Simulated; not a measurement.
**λ, α²F and ρ(T) of Si2W (I4/mmm)**

Aim: how strongly do electrons couple to phonons in Si2W (I4/mmm), and what resistivity does that give?

Calculated with an electronic-structure code; DFT PBE, scalar-relativistic, plane waves, PAW; PAW set soft_1.

### 1. The structure

The structure is tetragonal, space group I4/mmm (No. 139). Conventional cell: a = 3.214 Å, b = 3.214 Å, c = 7.830 Å, α = 90.00°, β = 90.00°, γ = 90.00°. Si has 5 Si at 2.59 to 2.63 Å and 5 W at 2.62 Å nearest. W has 10 Si at 2.62 Å nearest. Farther neighbours are not listed.

### 2. Relaxation

The structure is brought to rest under this functional.

input.yaml reads:

```yaml
crystal:
  lattice:
    - [-1.6069, 1.6069, 3.91495]
    - [1.6069, -1.6069, 3.91495]
    - [1.6069, 1.6069, -3.91495]
  atoms:
    - { symbol: Si, position: [0.3347, 0.3347, 0.0] }
    - { symbol: Si, position: [0.6653, 0.6653, 0.0] }
    - { symbol: W, position: [0.0, 0.0, 0.0] }
kpoints:
  mp_grid: { grid: [12, 12, 12] }
hamiltonian:
  xc: pbe
  pseudopotentials: { kind: paw, paw: { folder: soft_1 } }
scf:
  occupations: { method: gaussian, width: 0.1 }
output:
  forces: true
  stress: true
  eigenvalues: true
relax:
  adjacent_minimum: "off"
  f_tol: 0.005
  max_steps: 80
  cell: { stress_tol: 0.05 }
```

The run is started by

```bash
dft run input.yaml --threads 16 --pin off --max-ram 92160MiB --backend cuda --events-out ev --progress --plain --runs-dir out --max-vram 78GiB
```

Numbers of over 12 decimals in the logs are rounded to 6 here.

The program printed:

```text
Engine: dft, aarch64-unknown-linux-gnu
Pseudopotentials: kind: paw
Pseudopotential: Si, paw, valence charge 4, recommended cutoff 420 eV (normal), soft_1/Si.paw
Pseudopotential: W, paw, valence charge 14, recommended cutoff 420 eV (normal), soft_1/W.paw
Functional definition: PBE
  parameter kappa = 0.804
  parameter beta = 0.066725
  exchange = pbe_x(kappa = kappa, mu = beta*pi^2/3)
  correlation = pbe_c(beta = beta)
[...]
Crystal: 3 atoms, lattice volume = 40.436 Å³
Basis set: ecut = 420 eV, 793 PW (Γ), exchange–correlation on 64×64×64 points (8 copies of the dense FFT grid, shifted against one another)
Bands: 15, of which v1, the nominal top of the filled ones, is band 11 counted from 1 (10 counted from 0)
Symmetry: 16 space group operations
Space group: I4/mmm (ITA 139), of the structure as read, at distance tolerance 3.4e-5 Å
k-points: 163 of 1728
Non-local potential: Si, projectors of the file, l = 0: 2, l = 1: 2, l = 2: 1
Non-local potential: W, projectors of the file, l = 0: 3, l = 1: 2, l = 2: 2, l = 3: 1
PAW form: soft (Blöchl's): semilocal exchange-correlation on the pseudo side does not see the compensation charge
PAW one-centre angular grid: Si, 110 points (default); XC on 64 Gauss nodes
PAW one-centre angular grid: W, 590 points (default); XC on 64 Gauss nodes
Initial density: superposition of atomic densities (chi_scale 0.1, normalization cell, long waves kept (reshape's long-wave potential 0.00 eV rms))
Initial wavefunctions: pseudopotential atomic-orbital guess
[...]
Functional: x = pbe(κ = 0.804, μ = 0.219515), c = pbe(β = 0.066725)
SCF iter   1: F=—  HF=-11658.867769 eV  |F-HF|=—  |Δ(HF+E_count)|=         —  Δρ=5.03e-2  dr2=1.07e0  ethr=3.10e-3  ⟨swp⟩=5.7  Hψ=13788  notcnv=0
preconditioner: auto → Kerker (q_TF=auto, 2.465 Å⁻¹)  [metal: Δε(μ)=0.018 eV  Ē_g=8.287 eV  σ=0.100 eV  W_gap=0.10  n_scr=10 (ndim 8)  ℏωp=21.8 eV  f_vac=0.000  D(μ)=0.15/eV (n_scr^D=0)]
SCF iter   2: F=—  HF=-11658.619133 eV  |F-HF|=—  |Δ(HF+E_count)|=   2.49e-1  Δρ=2.65e-2  dr2=2.21e-1  ethr=3.10e-3  ⟨swp⟩=2.3  Hψ=4692  notcnv=0
[...]
SCF iter   7: F=-11658.550725 eV  HF=-11658.550725 eV  |F-HF|=1.43e-9  |Δ(HF+E_count)|=   7.39e-9  Δρ=2.69e-6  dr2=3.75e-9  ethr=4.55e-10  ⟨swp⟩=5.1  Hψ=10987  notcnv=0
SCF 1 converged in 7 iterations: F = -11658.550725 eV  dr2 = 3.75e-9
  greatest PAW one-centre occupation: 0.999 electrons in one spin orbital (limit 2), on the W atom at site 2 (counted from 0), in its partial waves of l = 0
relax step   1: F+E_penalty+E_count = -11658.55072543 eV  Δ(F+E_penalty+E_count) = +0.000e0 eV  max|allowed force component| = 7.855e-2 eV/Å  Δτ_max = 0.0000 Å  P = +3.342 GPa  Ω = 40.436 Å³  (7 SCF iters, dr2 threshold 1.00e-7 eV, accepted)
[...]
Crystal: 3 atoms, lattice volume = 41.244 Å³
Basis set: ecut = 420 eV, 833 PW (Γ), exchange–correlation on 64×64×64 points (8 copies of the dense FFT grid, shifted against one another)
[...]
iter 1 solved again at ethr=2.14e-6 eV; its pass at ethr=3.10e-3 eV (dr2=4.71e-4 eV) is discarded
SCF iter   1: F=—  HF=-11658.555913 eV  |F-HF|=—  |Δ(HF+E_count)|=         —  Δρ=8.35e-4  dr2=4.34e-4  ethr=2.14e-6  ⟨swp⟩=2.0  Hψ=15841  notcnv=0
preconditioner: auto → Kerker (q_TF=auto, 2.457 Å⁻¹)  [metal: Δε(μ)=0.055 eV  Ē_g=7.988 eV  σ=0.100 eV  W_gap=0.29  n_scr=10 (ndim 8)  ℏωp=21.6 eV  f_vac=0.000  D(μ)=0.22/eV (n_scr^D=0)]
SCF iter   2: F=—  HF=-11658.555841 eV  |F-HF|=—  |Δ(HF+E_count)|=   7.22e-5  Δρ=4.78e-4  dr2=1.14e-4  ethr=1.97e-6  ⟨swp⟩=1.0  Hψ=2464  notcnv=0
[...]
SCF iter   4: F=-11658.555851 eV  HF=-11658.555851 eV  |F-HF|=1.07e-7  |Δ(HF+E_count)|=   1.60e-6  Δρ=2.35e-5  dr2=2.38e-7  ethr=1.36e-9  ⟨swp⟩=4.0  Hψ=11916  notcnv=0
SCF 2 converged in 4 iterations: F = -11658.555851 eV  dr2 = 2.38e-7
relax step   2: F+E_penalty+E_count = -11658.55585122 eV  Δ(F+E_penalty+E_count) = -5.126e-3 eV  max|allowed force component| = 2.706e-2 eV/Å  Δτ_max = 0.0027 Å  P = -1.165 GPa  Ω = 41.244 Å³  energy of the carried Pulay correction = -2.058e-4 eV  (4 SCF iters, dr2 threshold 3.00e-7 eV, accepted)
[...]
Crystal: 3 atoms, lattice volume = 41.026 Å³
[...]
iter 1 solved again at ethr=1.87e-7 eV; its pass at ethr=3.10e-3 eV (dr2=4.12e-5 eV) is discarded
[...]
SCF iter   4: F=-11658.556791 eV  HF=-11658.556791 eV  |F-HF|=1.15e-8  |Δ(HF+E_count)|=   2.27e-7  Δρ=7.04e-6  dr2=2.09e-8  ethr=1.36e-9  ⟨swp⟩=5.0  Hψ=11049  notcnv=0
SCF 3 converged in 4 iterations: F = -11658.556791 eV  dr2 = 2.09e-8
relax step   3: F+E_penalty+E_count = -11658.55679091 eV  Δ(F+E_penalty+E_count) = -9.397e-4 eV  max|allowed force component| = 4.312e-3 eV/Å  Δτ_max = 0.0005 Å  P = -0.027 GPa  Ω = 41.026 Å³  energy of the carried Pulay correction = -1.507e-4 eV  (4 SCF iters, dr2 threshold 3.00e-7 eV, accepted)
[...]
relax step   4: F+E_penalty+E_count = -11658.55679430 eV  Δ(F+E_penalty+E_count) = -3.393e-6 eV  max|allowed force component| = 6.847e-4 eV/Å  Δτ_max = 0.0002 Å  P = +0.003 GPa  Ω = 41.022 Å³  energy of the carried Pulay correction = -1.496e-4 eV  (3 SCF iters, dr2 threshold 1.51e-8 eV, accepted)
[...]
iter 1 solved again at ethr=2.21e-8 eV; its pass at ethr=3.10e-3 eV (dr2=4.86e-6 eV) is discarded
SCF iter   1: F=—  HF=-11658.556930 eV  |F-HF|=—  |Δ(HF+E_count)|=         —  Δρ=3.01e-5  dr2=3.97e-8  ethr=2.21e-8  ⟨swp⟩=3.1  Hψ=20873  notcnv=0
SCF iter   2: F=—  HF=-11658.556944 eV  |F-HF|=—  |Δ(HF+E_count)|=   1.34e-5  Δρ=1.58e-5  dr2=1.10e-8  ethr=1.80e-10  ⟨swp⟩=2.7  Hψ=4213  notcnv=0
SCF iter   3: F=—  HF=-11658.556944 eV  |F-HF|=—  |Δ(HF+E_count)|=   6.26e-8  Δρ=7.14e-7  dr2=1.17e-10  ethr=4.99e-11  ⟨swp⟩=2.3  Hψ=4125  notcnv=0
SCF iter   4: F=-11658.556944 eV  HF=-11658.556944 eV  |F-HF|=7.28e-12  |Δ(HF+E_count)|=  3.09e-11  Δρ=1.36e-7  dr2=1.14e-11  ethr=1.00e-12  ⟨swp⟩=5.7  Hψ=12122  notcnv=0
SCF 5 converged in 4 iterations: F = -11658.556944 eV  dr2 = 1.14e-11
relax step   5: F+E_penalty+E_count = -11658.55694378 eV  Δ(F+E_penalty+E_count) = -1.495e-4 eV  max|allowed force component| = 6.933e-4 eV/Å  Δτ_max = 0.0000 Å  P = +0.003 GPa  Ω = 41.022 Å³  stress off target by 1.20e-2 GPa  SCF on the basis re-selected at this cell (its energy is not comparable with the rows above)  (4 SCF iters)
basis re-selected at this cell: Δ(F+E_penalty+E_count) = -1.495e-4 eV, ΔP = -0.001 GPa vs the last step (what re-selecting the basis moved, of the pressure what is left beyond the Pulay correction that the steps carried, after the strain that the cell walked since its last selection, with what the two solves' SCF thresholds leave and, on support functions, any second-order correction that the steps lacked; it is no m [...]
SCF converged after 4 iterations
Free energy (F): -11658.556944 eV
Harris-Foulkes:  -11658.556944 eV  (|F-HF|=7.28e-12)
Internal energy: -11658.555855 eV  (E = F + TS)
E sigma→0 (E₀):  -11658.556399 eV
Entropy (-TS):   -0.001089 eV (-0.363 meV/atom)
Fermi energy:    16.408931 eV
--- Per-component energies (eV) ---
  E_band       = -87.554899
  E_kinetic    = 511.374409
  E_local      = -893.164549  (includes V_loc(G=0)·N_el)
  E_nonlocal   = 18.074109
  E_hartree    = 386.720293
  E_xc         = -384.419650
  E_vxc        = -332.156499  (∫ρ·V_xc dr)
  E_paw        = -9600.693122  (= ΣΔE_a)
  E_vpaw       = -165.123054  (= ΣTr[D̂ρ^β])
  E_aug_tail   = 0.000211  (compensation charges beyond the density's cutoff)
  E_ewald      = -1696.447556
  E_smearing   = -0.001089  (= −TS)
  E_closure    = 0.000000  (closes the sum)
  Σ components = -11658.556944   (vs F -11658.556944, Δ=0.00e0)
--- Forces (eV/Å), atoms counted from 1 ---
  atom   1  Si     0.00000000    -0.00000000     0.00069332
  atom   2  Si    -0.00000000    -0.00000000    -0.00069332
  atom   3  W     -0.00000000    -0.00000000    -0.00000000
  max |Σ_I F_I| component: 1.39e-17 eV/Å
--- Stress (GPa, compression-positive) ---
       -0.001981       0.000000      -0.000000
        0.000000      -0.001981       0.000000
        0.000000       0.000000       0.011977
  P = ⅓ Tr σ = 0.0027 GPa (0.027 kbar)
--- Band table (eV; the first three rows and the last of 163) ---
  k-point 0: bands = [... 7 lower, 13.1399, 13.5826, 13.5826, 16.9978, 19.0464, 19.3728, 19.4385, 19.4385]
  k-point 1: bands = [... 7 lower, 13.0476, 13.1870, 14.2029, 15.9802, 18.7776, 19.5980, 19.6224, 19.9619]
  k-point 2: bands = [... 7 lower, 11.9819, 13.3460, 14.2521, 14.6745, 18.7823, 19.9383, 20.0030, 20.4974]
  k-point 162: bands = [... 7 lower, 13.8469, 15.5470, 15.5470, 15.8990, 15.8990, 17.1695, 20.8208, 21.1124]
--- Relaxed structure (4 steps of the walk, 4 accepted, 1 SCFs on fresh bases) ---
  F+E_penalty+E_count = -11658.55694378 eV   max|allowed force component| = 6.933e-4 eV/Å   (the final SCF, on the basis selected at the relaxed cell)
  cell:  # Å, volume = 41.0219 Å³
    - [-1.614417, 1.614417, 3.934814]
    - [1.614417, -1.614417, 3.934814]
    - [1.614417, 1.614417, -3.934814]
  atoms:
    - { symbol: Si, position: [0.334441, 0.334441, 0] }
    - { symbol: Si, position: [0.665559, 0.665559, 0] }
    - { symbol: W, position: [0, 0, 0] }
```

Run time: 4.1 s. Hardware: 1 × NVIDIA GB200 with 16 threads of Arm Neoverse V2, shared host; peak memory 1.1 GiB; 16 s of CPU time.

The steps of the relaxation:

```csv
step,energy less that of the first step (eV),largest force component (eV/Å),pressure (GPa),volume (Å³)
1,0.0000,0.0785,3.34,40.44
2,-0.0051,0.0271,-1.17,41.24
3,-0.0061,0.0043,-0.03,41.03
4,-0.0061,0.0007,0.00,41.02
5*,-0.0062,0.0007,0.00,41.02
```

Relaxation steps marked * repeat the geometry before them on a plane-wave basis chosen anew for their cell, so energy and pressure can jump there.

Forces are held to the 16 operations that the run works with; a distortion that breaks them can't arise in this run.

```csv
"conventional cell, symmetrised",before,after,change
a (Å),3.214,3.229,+0.5 %
b (Å),3.214,3.229,+0.5 %
c (Å),7.830,7.870,+0.5 %
volume (Å³/atom),13.48,13.67,+1.4 %
```

Final coordinates:

```cif
data_structure
_symmetry_space_group_name_H-M 'P 1'
_symmetry_Int_Tables_number 1
_cell_length_a 4.5492
_cell_length_b 4.5492
_cell_length_c 4.5492
_cell_angle_alpha 138.428
_cell_angle_beta 138.428
_cell_angle_gamma 60.248
_cell_volume 41.02
loop_
_atom_site_label
_atom_site_type_symbol
_atom_site_fract_x
_atom_site_fract_y
_atom_site_fract_z
_atom_site_occupancy
Si1 Si 0.33444 0.33444 0.00000 1
Si2 Si 0.66556 0.66556 0.00000 1
W3 W 0.00000 0.00000 0.00000 1
```

This step gave:

```
pressure          : 0.002672 GPa
volume per atom   : 13.67 Å³/atom
metallic on mesh  : yes
gap on the k-mesh : 0 eV
```

The largest force is now 6.9e-4 eV/Å and the largest stress component 0.012 GPa.

### 3. Tight relaxation

Phonons are second derivatives about the minimum, so the remaining forces must be small: the thresholds are tightened.

input.yaml, the sections that differ from step 2:

```yaml
crystal:
  lattice:
    - [-1.6144171455, 1.6144171455, 3.934813684]
    - [1.6144171455, -1.6144171455, 3.934813684]
    - [1.6144171455, 1.6144171455, -3.934813684]
  atoms:
    - { symbol: Si, position: [0.3344414646, 0.3344414646, 0.0] }
    - { symbol: Si, position: [0.6655585354, 0.6655585354, 0.0] }
    - { symbol: W, position: [0.0, 0.0, 0.0] }
scf:
  occupations: { method: methfessel_paxton, width: 0.2 }
relax:
  adjacent_minimum: "off"
  f_tol: 0.001
  max_steps: 60
  cell: { stress_tol: 0.01 }
# kpoints, hamiltonian, output: as in step 2
```

The program printed:

```text
[the first part of the log is left out]
  E_vxc        = -332.160180  (∫ρ·V_xc dr)
  E_paw        = -9600.694209  (= ΣΔE_a)
  E_vpaw       = -165.124501  (= ΣTr[D̂ρ^β])
  E_aug_tail   = 0.000211  (compensation charges beyond the density's cutoff)
  E_ewald      = -1696.465176
  E_smearing   = 0.001391  (= −TS)
  E_closure    = 0.000000  (closes the sum)
  Σ components = -11658.556077   (vs F -11658.556077, Δ=0.00e0)
--- Forces (eV/Å), atoms counted from 1 ---
  atom   1  Si     0.00000000     0.00000000     0.00018330
[...]
0.000000       0.001633       0.000000
       -0.000000       0.000000       0.003498
  P = ⅓ Tr σ = 0.0023 GPa (0.023 kbar)
--- Band table (eV; the first three rows and the last of 163) ---
[...]
--- Relaxed structure (3 steps of the walk, 3 accepted, 1 SCFs on fresh bases) ---
[...]
cell:  # Å, volume = 41.0200 Å³
    - [-1.614474, 1.614474, 3.934358]
    - [1.614474, -1.614474, 3.934358]
    - [1.614474, 1.614474, -3.934358]
  atoms:
    - { symbol: Si, position: [0.334474, 0.334474, 0] }
    - { symbol: Si, position: [0.665526, 0.665526, 0] }
    - { symbol: W, position: [0, 0, 0] }
```

It took 3.2 s on 1 × NVIDIA GB200 with 16 threads; peak memory 1.1 GiB; 13 s of CPU time.

Little changed from the start: no atom moved by 0.005 Å and no cell edge by 0.1 %.

This step gave:

- pressure: 0.002255 GPa

The largest force is now 1.8e-4 eV/Å and the largest stress component 0.0035 GPa, small enough for phonons.

(Continued in part 2 of 2.)

[Logs are printed without paths, hosts, clocks, repeated set-up lines and the standing remarks that a program may print on its own settings, such as how far it seeks lower states.]

[Hosts, paths, dates, database ids (printed as entryN), source tags and the programs' standing remarks are cut or masked in the printed files.]
